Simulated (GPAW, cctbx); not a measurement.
# Cu with Mn on a Cu site: the scripts behind a bonding study

Short scripts, each with its output. The cell is our own: Cu with Mn on a Cu site, neutral, in a cell of 16 atoms, repeated periodically, so this is a dense ordered array of defects; cell and atoms are relaxed.

### 1. Relax the structure

```text
cell
1.0
     0.000000000    0.000000000    3.635000000
     7.270000000    0.000000000    0.000000000
     0.000000000    7.270000000    0.000000000
Mn Cu
1 15
Direct
0.000000000 0.000000000 0.000000000
0.500000000 0.000000000 0.250000000
0.500000000 0.250000000 0.000000000
0.000000000 0.250000000 0.250000000
0.000000000 0.000000000 0.500000000
0.500000000 0.000000000 0.750000000
0.500000000 0.250000000 0.500000000
0.000000000 0.250000000 0.750000000
0.000000000 0.500000000 0.000000000
0.500000000 0.500000000 0.250000000
0.500000000 0.750000000 0.000000000
0.000000000 0.750000000 0.250000000
0.000000000 0.500000000 0.500000000
0.500000000 0.500000000 0.750000000
0.500000000 0.750000000 0.500000000
0.000000000 0.750000000 0.750000000
```

```python
from ase.constraints import FixSymmetry
from ase.filters import FrechetCellFilter
from ase.io import read, write
from ase.optimize import BFGS
from ase.parallel import parprint
from gpaw import GPAW, PW, FermiDirac

atoms = read("start.vasp")
atoms.set_initial_magnetic_moments([4, 0, 0, 0, 0, 0, 0, 0, 0, 0, 0, 0, 0, 0, 0, 0])
atoms.set_constraint(FixSymmetry(atoms))
atoms.calc = GPAW(mode=PW(570), xc="PBE", kpts={"size": (4, 2, 2), "gamma": True},
                 occupations=FermiDirac(0.1), maxiter=120, symmetry={"tolerance": 1e-5}, txt="relax.txt")
BFGS(FrechetCellFilter(atoms), maxstep=0.15).run(fmax=0.04, steps=60)
parprint("cell  %.4f %.4f %.4f  %.2f %.2f %.2f" % tuple(atoms.cell.cellpar()))
parprint("volume %.3f A^3, largest force %.3f eV/A, largest stress %.2f GPa" % (atoms.get_volume(), abs(atoms.get_forces()).max(), 160.218 * abs(atoms.get_stress()).max()))
atoms.set_constraint()
write("relaxed.vasp", atoms, direct=True)
```

```console
$ OMP_NUM_THREADS=1 mpirun -n 8 gpaw python run.py > gpaw.log
```

```text
      Step        Energy          fmax
BFGS:    0      -64.413868        0.191130
BFGS:    1      -64.417889        0.185005
BFGS:    2      -64.439488        0.122647
BFGS:    3      -64.440425        0.117796
BFGS:    4      -64.450195        0.064496
BFGS:    5      -64.450650        0.055754
BFGS:    6      -64.451048        0.038463
cell  3.6556 7.3076 7.3076  90.00 90.00 90.00
volume 195.214 A^3, largest force 0.038 eV/A, largest stress 0.26 GPa
```

Time: 12 min on 8 cores of Arm Neoverse N1 (shared host), peak memory 2.7 GiB.

### 2. Build the all-electron density and subtract free atoms

```text
cell
1.0
     0.000000000    0.000000000    3.655597900
     7.307625300    0.000000000    0.000000000
     0.000000000    7.307625300    0.000000000
Cu Mn
15 1
Direct
0.500000000 0.000000000 0.252318630
0.500000000 0.252318630 0.000000000
0.000000000 0.251933140 0.251933140
0.000000000 0.000000000 0.500000000
0.500000000 0.000000000 0.747681370
0.500000000 0.251661870 0.500000000
0.000000000 0.251933140 0.748066860
0.000000000 0.500000000 0.000000000
0.500000000 0.500000000 0.251661870
0.500000000 0.747681370 0.000000000
0.000000000 0.748066860 0.251933140
0.000000000 0.500000000 0.500000000
0.500000000 0.500000000 0.748338130
0.500000000 0.748338130 0.500000000
0.000000000 0.748066860 0.748066860
0.000000000 0.000000000 0.000000000
```

```python
import numpy as np
from ase.io import read
from ase.units import Bohr
from gpaw import GPAW, PW, FermiDirac
from gpaw.calculator import GPAW as OldGPAW
from gpaw.mpi import serial_comm, world
from scipy.special import erfc
from scipy.spatial import cKDTree

atoms = read("cell.vasp")
atoms.set_initial_magnetic_moments([0, 0, 0, 0, 0, 0, 0, 0, 0, 0, 0, 0, 0, 0, 0, 4])
atoms.calc = GPAW(mode=PW(450), xc="PBE", kpts={"size": (5, 3, 3), "gamma": True},
                 occupations=FermiDirac(0.1), maxiter=120, symmetry={"tolerance": 1e-5}, txt="scf.txt")
atoms.get_potential_energy()
rho = atoms.calc.get_all_electron_density(gridrefinement=2)
moments = atoms.get_magnetic_moments() if atoms.calc.get_number_of_spins() == 2 else np.zeros(len(atoms))
total = atoms.get_magnetic_moment() if moments.any() else 0.0
if world.rank == 0:
    free = OldGPAW(mode=PW(450), xc="PBE", txt=None, communicator=serial_comm)
    neutral = atoms.copy()
    neutral.set_initial_magnetic_moments(None)
    free.initialize(neutral)
    free.set_positions(neutral)
    drho = rho - free.get_all_electron_density(gridrefinement=2)
    # GPAW starts from confined atoms: exchange their smooth part for that of the datasets' free atoms
    h = np.stack(np.meshgrid(*[np.fft.fftfreq(n, 1 / n) for n in drho.shape], indexing="ij"), -1)
    gabs = np.linalg.norm(h @ atoms.cell.reciprocal(), axis=-1)
    tails = np.fft.fftn(free.get_pseudo_density(gridrefinement=2))
    g, form, v0 = np.linspace(0, gabs.max(), 1500), {}, 0
    for e in set(atoms.symbols):
        idx = atoms.symbols.search(e)
        d = free.setups[idx[0]].data
        r, w = d.rgd.r_g * Bohr, d.rgd.r_g**2 * d.rgd.dr_g
        j0 = np.sinc(2 * g[:, None] * r)
        smooth = sum(f * p**2 for f, p in zip(d.f_j, d.phit_jg)) + np.sqrt(4 * np.pi) * d.nct_g
        full = sum(f * p**2 for f, p in zip(d.f_j, d.phi_jg)) + np.sqrt(4 * np.pi) * d.nc_g
        phase = sum(np.exp(-2j * np.pi * h @ s) for s in atoms.get_scaled_positions()[idx])
        tails -= np.interp(gabs, g, j0 @ (smooth * w)) * phase * drho.size / atoms.get_volume()
        form[e] = j0 @ (full * w)
        v0 += 2 * np.pi / 3 * 14.3996 * (full * w * r**2).sum() * len(idx)  # V A^3
    tails *= 0.5 * erfc((gabs - 1.8) / 0.25)  # the tails differ at long wavelengths alone
    drho += np.fft.ifftn(tails).real  # crystal minus superposed spherical free atoms
    np.save("drho.npy", drho)
    dv = atoms.get_volume() / drho.size
    print("grid", drho.shape, " electrons %.3f" % (rho.sum() * dv), " moved by bonding %.3f e" % (abs(drho).sum() * dv / 2))
    pts = np.indices(drho.shape).reshape(3, -1).T / drho.shape @ atoms.cell
    shifts = (np.indices((3, 3, 3)).reshape(3, -1).T - 1) @ atoms.cell
    images = (atoms.positions[None] + shifts[:, None]).reshape(-1, 3)
    dist, idx = cKDTree(images).query(pts, k=4)
    out = drho.ravel()[dist[:, 0] > 0.5]
    print("deformation density beyond 0.5 A of the nuclei: max %.3f, min %.3f e/A^3" % (out.max(), out.min()))
    tie = dist < dist[:, :1] + 1e-4
    q = -np.bincount((idx % len(atoms))[tie], (drho.ravel()[:, None] / tie.sum(1, keepdims=True) * tie)[tie], len(atoms)) * dv
    print("atom        x       y       z   Voronoi charge  moment")
    for a, s, c, m in zip(atoms, atoms.get_scaled_positions(), q, moments):
        print("%-2s%-3d %7.4f %7.4f %7.4f %10.3f %10.2f" % (a.symbol, a.index + 1, *s, c, m))
    np.savez("free.npz", g=g, **form)
    print("mean inner potential of superposed free atoms %.3f V" % (v0 / atoms.get_volume()))
    print("total magnetic moment %.3f muB" % total)
```

```console
$ OMP_NUM_THREADS=1 mpirun -n 8 gpaw python run.py > gpaw.log
```

```text
grid (36, 72, 72)  electrons 460.000  moved by bonding 3.683 e
deformation density beyond 0.5 A of the nuclei: max 0.057, min -0.161 e/A^3
atom        x       y       z   Voronoi charge  moment
Cu1    0.5000  0.0000  0.2523      0.006       0.04
Cu2    0.5000  0.2523  0.0000      0.006       0.04
Cu3    0.0000  0.2519  0.2519      0.011       0.02
Cu4    0.0000  0.0000  0.5000      0.002      -0.02
Cu5    0.5000  0.0000  0.7477      0.006       0.04
Cu6    0.5000  0.2517  0.5000      0.014      -0.00
Cu7    0.0000  0.2519  0.7481      0.011       0.02
Cu8    0.0000  0.5000  0.0000      0.002      -0.02
Cu9    0.5000  0.5000  0.2517      0.014      -0.00
Cu10   0.5000  0.7477  0.0000      0.006       0.04
Cu11   0.0000  0.7481  0.2519      0.011       0.02
Cu12   0.0000  0.5000  0.5000      0.028      -0.02
Cu13   0.5000  0.5000  0.7483      0.014      -0.00
Cu14   0.5000  0.7483  0.5000      0.014      -0.00
Cu15   0.0000  0.7481  0.7481      0.011       0.02
Mn16   0.0000  0.0000  0.0000     -0.157       3.49
mean inner potential of superposed free atoms 22.254 V
total magnetic moment 3.682 muB
```

Time: 2.2 min.

### 3. Fourier-transform the difference

```python
from cctbx import adptbx, crystal, miller, xray
from cctbx.eltbx import tiny_pse
import numpy as np

cs = crystal.symmetry(unit_cell=(7.3076, 7.3076, 3.6556, 90, 90, 90), space_group_symbol='Hall: -P 4 2')  # P4/mmm
atoms = [  # label, site, U (iso, or U11 U22 U33 U12 U13 U23 in A^2), occupancy
    ("Cu1", (0, 0.25232, 0.5), 0.0000, 1),
    ("Cu2", (0.25193, 0.25193, 0), 0.0000, 1),
    ("Cu3", (0, 0.5, 0), 0.0000, 1),
    ("Cu4", (0.25166, 0.5, 0.5), 0.0000, 1),
    ("Cu5", (0.5, 0.5, 0), 0.0000, 1),
    ("Mn1", (0, 0, 0), 0.0000, 1),
]
xs = xray.structure(crystal_symmetry=cs)
for label, site, u, occ in atoms:
    u = adptbx.u_cif_as_u_star(cs.unit_cell(), u) if isinstance(u, tuple) else u
    xs.add_scatterer(xray.scatterer(label, site=site, u=u, occupancy=occ))
xs.scattering_type_registry(table="wk1995")
drho = np.load("drho.npy")
T = np.array([[0, 1, 0], [0, 0, 1], [1, 0, 0]])  # conventional axes in terms of the primitive ones
dF = np.fft.ifftn(drho) * 195.21400  # electrons a conventional cell, indexed by primitive hkl
ms = miller.build_set(cs, anomalous_flag=False, d_min=0.9).sort("resolution")
iam = ms.structure_factors_from_scatterers(xs, algorithm="direct").f_calc()
p1 = xs.expand_to_p1()
z = np.array([tiny_pse.table(sc.scattering_type).atomic_number() for sc in p1.scatterers()])
x = np.array(p1.sites_frac())
free = np.load("free.npz")
print("static structure factors of the conventional cell: F in electrons, V (Mott-Bethe) in volts")
print("   h  k  l      d  |F| table  |F| free   |F| DFT   change   |V| free  |V| DFT  change %")
for h, d, table in list(zip(ms.indices(), ms.d_spacings().data(), iam.data()))[:18]:
    df = dF[tuple(np.rint(np.linalg.solve(T, h)).astype(int))]
    phase = np.exp(2j * np.pi * x @ h)
    f = sum(np.interp(1 / d, free["g"], free[sc.scattering_type]) * p for sc, p in zip(p1.scatterers(), phase))
    fz = (z * phase).sum()
    c = 14.3996 * d * d / (np.pi * cs.unit_cell().volume())
    v0, v1 = abs(fz - f) * c, abs(fz - f - df) * c
    print("%4d%3d%3d %7.4f %9.3f %9.3f %9.3f %8.3f %9.3f %8.3f %8s" % (h + (d, abs(table), abs(f), abs(f + df), abs(f + df) - abs(f), v0, v1, "%.1f" % (100 * (v1 / v0 - 1)) if v0 > 0.02 else "-")))
```

```console
$ python run.py
```

```text
static structure factors of the conventional cell: F in electrons, V (Mott-Bethe) in volts
   h  k  l      d  |F| table  |F| free   |F| DFT   change   |V| free  |V| DFT  change %
   1  0  0  7.3076     7.054     7.003     6.889   -0.113     0.183    0.041    -77.8
   1  1  0  5.1673     4.897     4.825     4.658   -0.168     0.227    0.121    -46.4
   0  0  1  3.6556     4.592     4.516     4.320   -0.196     0.162    0.100    -38.0
   2  0  0  3.6538     4.529     4.453     4.249   -0.203     0.164    0.101    -38.8
   1  0  1  3.2693     4.564     4.491     4.301   -0.190     0.134    0.086    -35.6
   2  1  0  3.2681     4.630     4.557     4.359   -0.198     0.132    0.082    -37.6
   1  1  1  2.9843     4.167     4.100     3.944   -0.156     0.125    0.093    -26.0
   2  0  1  2.5843     4.543     4.478     4.312   -0.166     0.074    0.048    -35.0
   2  2  0  2.5836     4.535     4.470     4.297   -0.173     0.075    0.048    -36.3
   2  1  1  2.4364     2.216     2.166     2.045   -0.121     0.141    0.124    -12.0
   3  0  0  2.4359     2.392     2.413     2.495    0.083     0.300    0.289     -3.8
   3  1  0  2.3109     4.129     4.065     3.911   -0.154     0.062    0.043    -31.1
   2  2  1  2.1099   350.327   347.745   345.047   -2.698    11.718   12.000      2.4
   3  0  1  2.0271     4.443     4.372     4.195   -0.177     0.023    0.006    -73.3
   3  2  0  2.0268     4.236     4.167     3.997   -0.170     0.030    0.014    -54.7
   3  1  1  1.9533     4.695     4.621     4.448   -0.174     0.008    0.008        -
   0  0  2  1.8278   329.109   326.675   324.314   -2.361    10.458   10.643      1.8
   4  0  0  1.8269   328.825   326.395   324.047   -2.348    10.448   10.632      1.8
```

Time: 0.54 s on 1 core of Arm Neoverse N1 (shared host), peak memory 0.08 GiB.

[Outputs are excerpts: Python notices, other lines and further rows are left out; steps that failed or that the build refused (PBEsol, TPSS) are not shown.]

[Logs are printed without paths, hosts, clocks, repeated set-up lines and the standing remarks that a program may print on its own settings, such as how far it seeks lower states.]
